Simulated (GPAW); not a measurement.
Records of electronic-structure calculations.

```cif
data_liti4
_symmetry_space_group_name_H-M 'P 1'
_symmetry_Int_Tables_number 1
_cell_length_a 2.9500
_cell_length_b 2.9500
_cell_length_c 25.4556
_cell_angle_alpha 90.000
_cell_angle_beta 90.000
_cell_angle_gamma 60.000
_cell_volume 191.85
loop_
_atom_site_label
_atom_site_type_symbol
_atom_site_fract_x
_atom_site_fract_y
_atom_site_fract_z
_atom_site_occupancy
Ti1 Ti 0.66667 0.66667 0.31427 1
Ti2 Ti 0.00000 0.00000 0.40629 1
Ti3 Ti 0.66667 0.66667 0.49960 1
Ti4 Ti 0.00000 0.00000 0.58784 1
Li5 Li 0.33333 0.33333 0.68363 1
_calc_subject 'Li/Ti(0001): work function by functional and basis'
_calc_method 'GPAW, PAW setups; slab in vacuum (and 2 further levels or steps)'
_calc_program 'GPAW 26.7.0'
_calc_settings_of_one_run 'mode pw, cutoff 400 eV, PBE, k mesh (12, 12), fermi-dirac smearing, smearing width 0.1 eV, nbands 300, dipole on, probe 5.8 Å'
_calc_cost '10 runs, 90 min in all on 1 thread of Arm Neoverse V2, shared host (the runs of this entry)'
_calc_notes 'The runs had no spin polarisation, so a magnetic state, which thin layers of d-metal atoms can have, wasn’t tested. The in-plane lattice was kept as typed, which isn’t the functional’s own and leaves some strain; spin-orbit coupling and temperature are left out.'
_calc_work_function_upper_and_lower_face '3.253 and 4.418 eV'
_calc_dipole_along_the_normal '0.0485 e Å'
```

[Logs are printed without paths, hosts, clocks, repeated set-up lines and the standing remarks that a program may print on its own settings, such as how far it seeks lower states.]

[Hosts, paths, dates, database ids (printed as entryN), source tags and the programs' standing remarks are cut or masked in the printed files.]
